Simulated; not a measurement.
# Calculated records

**Relaxing random zinc-blende (Ga, In, Al)As solid solution (64 atoms)**

The cell holds 64 atoms: 10 In, 32 As, 11 Ga and 11 Al. Its edges and angles: a = 11.554 Å, b = 11.554 Å, c = 11.554 Å, α = 90.0°, β = 90.0°, γ = 90.0°. It derives from GaAs and InAs and AlAs. zinc-blende lattice (a = 5.777 A, the mean of the end members), 2 x 2 x 2 cells, metal sites filled at random with 11 Ga, 10 In, 11 Al; every coordinate displaced by a Gaussian of 0.07 A; then relaxed.

| Item | Value |
| --- | --- |
| method | Kohn-Sham DFT, PBE, PAW (set soft_1), plane waves |
| program | unnamed code |
| settings of one run | cutoff 420 eV, 1×1×1 k-mesh, Gaussian occupations, smearing width 0.025 eV, threads 4, repeats 1×1×1, PAW set soft 1 |
| cost | 3 runs, 75 s in all on 4 threads of AMD EPYC 9B14 (Zen 4), shared host (the runs of this entry) |
| notes | One k-point samples the zone, so gaps and level spacings can miss the band edges. The host structure and its lattice constant were typed by rule, without a check against the phase diagram. |
| energy change in the relaxation | -133.7 meV/atom |
| r.m.s. displacement | 0.1791 Å |
| largest displacement | 0.3318 Å |
| free energy per atom | -4045.5947 eV/atom |
| density | 4.963 g/cm³ |
| pressure | 3.423 GPa |
| r.m.s. force component | 0.00667 eV/Å |
| spacing of highest filled and lowest empty level | 0.645 eV |
| wall time of the 3 DFT runs | 75 s |

Relaxation lowers the energy by 134 meV/atom and moves atoms by 0.18 Å r.m.s.; the r.m.s. force component goes from 1.1 to 0.0067 eV/Å. By the final cutoffs no bond was broken or made. First to last step the energy falls by 8.559 eV; the largest move, 0.33 Å, is that of As20, with 1 other atom within 2 % of it.

[Hosts, paths, dates, database ids (printed as entryN), source tags and the programs' standing remarks are cut or masked in the printed files.]
